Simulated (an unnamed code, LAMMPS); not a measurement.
# Amorphous Ge (61 atoms): cost and accuracy of settings, part 3 of 3

One fixed geometry of amorphous Ge (61 atoms) is solved on a ladder of settings. A setting counts as converged where the r.m.s. difference of forces stays under 1 % of the r.m.s. force.

unnamed code; Kohn-Sham DFT, PBE, PAW (set soft_2), plane waves.

The cell: 61 Ge. The quench rate of 6 K/ps far exceeds what a furnace or splat quench reaches. The starting topology of bonds comes from the classical model. Only the Γ point is sampled in the main run, in a cell whose shortest periodic width is 11 Å.

So far. Step 9 (Cutoff 300 eV): Forces differ from the reference by 7.9 meV/Å r.m.s., 1.6 % of their size, over a tolerance of 1 %; the energy by +127 meV/atom and the pressure by +0.030 GPa. The setting is coarser than the default on purpose. Step 10 (A repeat): Forces differ from the reference by 0.001 meV/Å r.m.s., 2.0e-4 % of their size.

### Step 12. The reference in detail

With the settings judged, the reference run is read for its physics.

Neighbours are counted within 2.98 Å (Ge-Ge).

Length of the force by element and coordination:

```tsv
element	coordination	atoms	mean length of the force (eV/Å)	spread	least	most
Ge	all	61	0.777	0.336	0.176	1.68
Ge	4	53	0.792	0.336	0.176	1.68
Ge	5	8	0.679	0.324	0.176	1.18
```

The mean of these charges, 0.024 e, is only the charge that the projection spills.

Löwdin charges by element and coordination (they lack the spilled electrons, 0.024 e an atom on average):

```tsv
element	coordination	atoms	mean charge (e)	spread	least	most
Ge	all	61	0.0238	0.0279	-0.0491	0.0976
Ge	4	53	0.0294	0.0248	-0.0181	0.0976
Ge	5	8	-0.013	0.0174	-0.0491	0.0108
```

Bader charges by element and coordination:

```tsv
element	coordination	atoms	mean Bader charge (e)	spread	least	most
Ge	all	61	0	0.0353	-0.0948	0.0736
Ge	4	53	0.005	0.0328	-0.0763	0.0736
Ge	5	8	-0.0334	0.0335	-0.0948	0.0092
```

States in the cell by windows of 1 eV, zero at the Fermi level; the larger projections on atomic orbitals stand beside the total:

```tsv
from (eV)	to (eV)	total	Ge p	Ge s
-18	-13	0.0	0.0	0.0
-13	-12	2.0	0.1	1.9
-12	-11	13.3	3.4	9.8
-11	-10	20.1	5.9	14.1
-10	-9	16.7	5.2	11.5
-9	-8	16.6	5.4	11.1
-8	-7	17.9	6.8	11.0
-7	-6	14.7	6.5	8.1
-6	-5	13.9	7.5	6.3
-5	-4	12.8	10.1	2.6
-4	-3	26.8	24.6	2.1
-3	-2	29.2	26.6	2.4
-2	-1	36.8	34.1	2.4
-1	0	24.2	21.2	2.7
0	1	17.7	12.6	4.5
1	2	26.4	18.6	6.3
2	3	29.4	21.4	5.3
3	4	37.5	27.5	5.1
4	5	36.1	26.2	4.0
```

Between -25 and -18 eV lie 610 more states.

The levels nearest the highest filled one (over half full), pooled over k-points and spins:

```tsv
level less the highest filled one (eV)	occupation
-0.541	2
-0.384	2
-0.297	2
-0.287	2
-0.137	2
0	1.63
0.0632	0.371
0.190	0
0.307	0
0.399	0
0.665	0
0.704	0
```

ELF in the bc plane at fractional x = 0.972, with atoms of Ge within 0.2 Å of it. It is the smooth field of the valence electrons, not physical close to the nuclei.

Values, 13 rows by 16 columns, each cell a mean:
```
0.43 0.28 0.32 0.45 0.12 0.02 0.07 0.27 0.41 0.39 0.41 0.41 0.52 0.55 0.15 0.15
0.47 0.50 0.38 0.18 0.05 0.14 0.20 0.31 0.39 0.53 0.57 0.16 0.20 0.42 0.18 0.23
0.46 0.31 0.11 0.06 0.31 0.45 0.36 0.41 0.41 0.36 0.47 0.44 0.56 0.55 0.40 0.53
0.47 0.18 0.10 0.14 0.42 0.36 0.11 0.31 0.28 0.08 0.08 0.27 0.51 0.24 0.11 0.48
0.15 0.09 0.21 0.23 0.20 0.38 0.52 0.59 0.42 0.13 0.02 0.10 0.47 0.49 0.38 0.39
0.10 0.36 0.41 0.44 0.22 0.22 0.45 0.22 0.34 0.38 0.11 0.24 0.44 0.50 0.54 0.20
0.43 0.46 0.08 0.24 0.43 0.37 0.44 0.14 0.29 0.43 0.22 0.40 0.23 0.06 0.40 0.37
0.46 0.63 0.35 0.51 0.53 0.33 0.58 0.48 0.27 0.18 0.13 0.29 0.34 0.33 0.59 0.43
0.40 0.43 0.23 0.48 0.33 0.08 0.37 0.35 0.06 0.03 0.05 0.08 0.12 0.21 0.44 0.40
0.61 0.42 0.07 0.21 0.43 0.46 0.50 0.27 0.09 0.06 0.09 0.11 0.10 0.13 0.38 0.58
0.31 0.48 0.16 0.04 0.11 0.31 0.49 0.48 0.27 0.11 0.24 0.41 0.37 0.45 0.50 0.28
0.54 0.59 0.34 0.16 0.05 0.23 0.55 0.55 0.39 0.12 0.27 0.39 0.09 0.23 0.57 0.43
0.46 0.22 0.24 0.40 0.13 0.09 0.28 0.38 0.35 0.12 0.15 0.44 0.38 0.39 0.34 0.26
```
Columns run along b (11.2 Å), rows up along c (11.2 Å). Atoms in or near the plane, at fractional coordinates: Ge at (0.47, 0.52), Ge at (0.82, 0.49), Ge at (0.79, 0.09), Ge at (0.33, 0.35), Ge at (0.88, 0.71), Ge at (0.16, 0.49).

Valence density in the bc plane at fractional x = 0.972, with atoms of Ge within 0.2 Å of it. It is the smooth field of the valence electrons, not physical close to the nuclei.

Values in e/Å³, 13 rows by 16 columns, each cell a mean:
```
 0  4  3  0  0  0  0  0  0  0  0  1  1  0  0  0
 0  0  0  0  0  0  0  0  0  0  0  8  5  0  0  0
 0  0  0  0  0  0  1  0  0  0  0  1  1  0  1  0
 0  0  0  0  0  1  8  1  0  0  0  0  0  5 12  1
 0  0  0  0  0  0  1  0  0  0  0  0  0  1  2  0
 0  0  1  0  0  0  1  8  2  0  0  0  0  1  0  0
 0  1 14  5  0  0  1 13  3  0  0  0  5 17  1  0
 1  0  1  1  1  2  1  0  0  0  0  0  1  1  0  1
 1  0  0  0  2 15  1  0  0  0  0  0  0  0  0  1
 0  0  0  0  0  1  0  0  0  0  0  0  0  0  0  0
 2  0  0  0  0  0  0  0  0  0  0  0  0  0  0  2
 1  0  0  0  0  0  0  0  0  0  0  1 16  6  0  0
 0  6  4  0  0  0  0  0  0  0  0  0  3  1  0  0
```
Columns run along b (11.2 Å), rows up along c (11.2 Å). Atoms in or near the plane, at fractional coordinates: Ge at (0.47, 0.52), Ge at (0.82, 0.49), Ge at (0.79, 0.09), Ge at (0.33, 0.35), Ge at (0.88, 0.71), Ge at (0.16, 0.49).

Löwdin charges run from -0.05 to +0.10 e, about a mean that is the spilled charge alone. Mean Bader charges: Ge -0.00 e. Within 0.4 eV of the Fermi level the largest share is Ge p (79 % of the projected weight).

### Step 13. Structure statistics

These statistics describe the geometry on which the runs were made.

Density 5.23 g/cm³, 23.08 Å³ an atom.

Pair distribution function in bins of 0.2 Å:

```tsv
r (Å)	total
2.30	0.91
2.50	4.04
2.70	1.02
2.90	0.08
3.10	0.06
3.30	0.35
3.50	0.75
3.70	1.07
3.90	1.47
4.10	1.89
4.30	1.62
4.50	0.91
4.70	0.84
4.90	0.92
5.10	0.78
5.30	0.77
5.50	0.89
```

Bonds by pair of elements; cutoffs follow the first minimum of g(r), held within bounds set by covalent radii, and pairs that aren't listed don't count as bonded:

```tsv
pair A-B	cutoff (Å)	bonds	mean length (Å)	spread (Å)	shortest (Å)	B about A	A about B
Ge-Ge	2.98	126	2.51	0.1	2.35	4.13	4.13
```

How many atoms have how many bonded neighbours:

```tsv
element	mean	4	5
Ge	4.13	53	8
```

Rings of the network by King's shortest-path rule, up to 12 atoms, one path for each pair of neighbours; H, halogens, alkali and alkaline-earth atoms are left out, and the last column divides by all other atoms, bonded or not:

```tsv
ring size (atoms)	rings	per network atom
4	5	0.082
5	35	0.574
6	51	0.836
7	22	0.361
8	4	0.066
```

The first maximum of g(r) stands at about 2.5 Å. With the cutoffs above, 87 % of Ge atoms have 4 bonded neighbours. Rings of 6 atoms are the most common (44 % of those counted); sizes run from 4 to 8.

A closer look about Ge57, which has 5 bonded neighbours where the commonest count for Ge is 4: 8 atoms, nearest first, numbered in the order of the input, with positions taken from that point.

```tsv
atom	x	y	z	distance (Å)	bonds	Löwdin charge (e)	Fx	Fy	Fz (eV/Å)
Ge57	0.00	0.00	0.00	0.00	5	-0.01	0.00	-0.29	-0.04
Ge16	-2.08	-0.98	-1.21	2.60	4	0.07	-0.05	0.63	-0.78
Ge23	-0.61	1.71	1.92	2.64	4	0.06	0.15	-0.53	-0.43
Ge39	-0.53	-1.83	1.85	2.66	4	0.00	0.44	0.18	0.45
Ge34	0.89	1.14	-2.29	2.71	4	0.04	0.73	-0.26	0.51
Ge35	2.70	-0.55	-0.44	2.79	4	0.04	-0.44	-0.40	0.09
Ge49	0.13	3.91	1.19	4.09	4	0.04	-0.33	-0.62	0.02
Ge7	0.73	1.07	3.94	4.14	4	-0.01	0.21	-0.23	0.30
```

The column of bonds counts only the pairs Ge-Ge within 2.98 Å; other neighbours, such as metal atoms beside each other in a compound, aren't counted, and periodic images can show an atom twice.

### Step 14. Outcome

```
free energy per atom        : -4294.6943 eV/atom
pressure                    : 3.833 GPa
r.m.s. force component      : 0.4889 eV/Å
wall time of the 8 DFT runs : 12 min
```

In words: Tightening the reference moves its forces by 0.010 % with a cutoff of 500 eV and 33 % with the k-mesh 2×2×2, so it isn't converged in k-sampling. Of the other numerical variants, cutoff 300 eV (1.6 %) lies over 1 %. Among the changes of functional, dispersion, potentials or spin set against this reference, functional r2SCAN (500 eV) moves the forces most, by 98 meV/Å r.m.s. (20 %).

Counting bands leaves a spacing of only 0.063 eV (at Γ alone), which the smearing bridges: 2 levels are partly filled by over 2 %, so a gap, if any, is small at this level. With the cutoffs above, 87 % of Ge atoms have 4 bonded neighbours.

**Limits.** The force components of 0.49 eV/Å r.m.s. reflect the temperature of the frame as well as the gap between the generating potential and DFT. The stress is far from hydrostatic: its diagonal is 1.2, 5.1, 5.1 GPa, compression counted positive. The pressure of 3.8 GPa is that of one thermal frame, in which the classical model's bond lengths enter as well as the volume, without the kinetic term.

Measured cost of this study's runs, whether or not they are used above (Ge, 61 atoms), on shared hosts:

| program | run | level | k-mesh | cutoff | hardware | wall time |
| --- | --- | --- | --- | --- | --- | --- |
| unnamed code | SCF and DOS | PBE | 1×1×1 | 420 eV | 4 threads of Arm Neoverse V2 | 3.5 min |
| unnamed code | SCF and DOS | r2SCAN | 1×1×1 | 500 eV | 4 threads of Arm Neoverse V2 | 78 s |
| unnamed code | SCF and DOS | PBE | 2×2×2 | 420 eV | 4 threads of Arm Neoverse V2 | 5.3 min |
| unnamed code | SCF and DOS | BLYP | 1×1×1 | 420 eV | 4 threads of Arm Neoverse V2 | 27 s |
| unnamed code | SCF and DOS | PBE | 1×1×1 | 500 eV | 4 threads of Arm Neoverse V2 | 34 s |
| unnamed code | SCF and DOS | – | 1×1×1 | 420 eV | 4 threads of Arm Neoverse V2 | 37 s |
| unnamed code | SCF and DOS (altered settings) | PBE | 1×1×1 | 300 eV | 4 threads of Arm Neoverse V2 | 17 s |
| unnamed code | SCF and DOS (altered settings) | PBE | 1×1×1 | 420 eV | 4 threads of Arm Neoverse V2 | 26 s |

[Logs are printed without paths, hosts, clocks, repeated set-up lines and the standing remarks that a program may print on its own settings, such as how far it seeks lower states.]

[Hosts, paths, dates, database ids (printed as entryN), source tags and the programs' standing remarks are cut or masked in the printed files.]
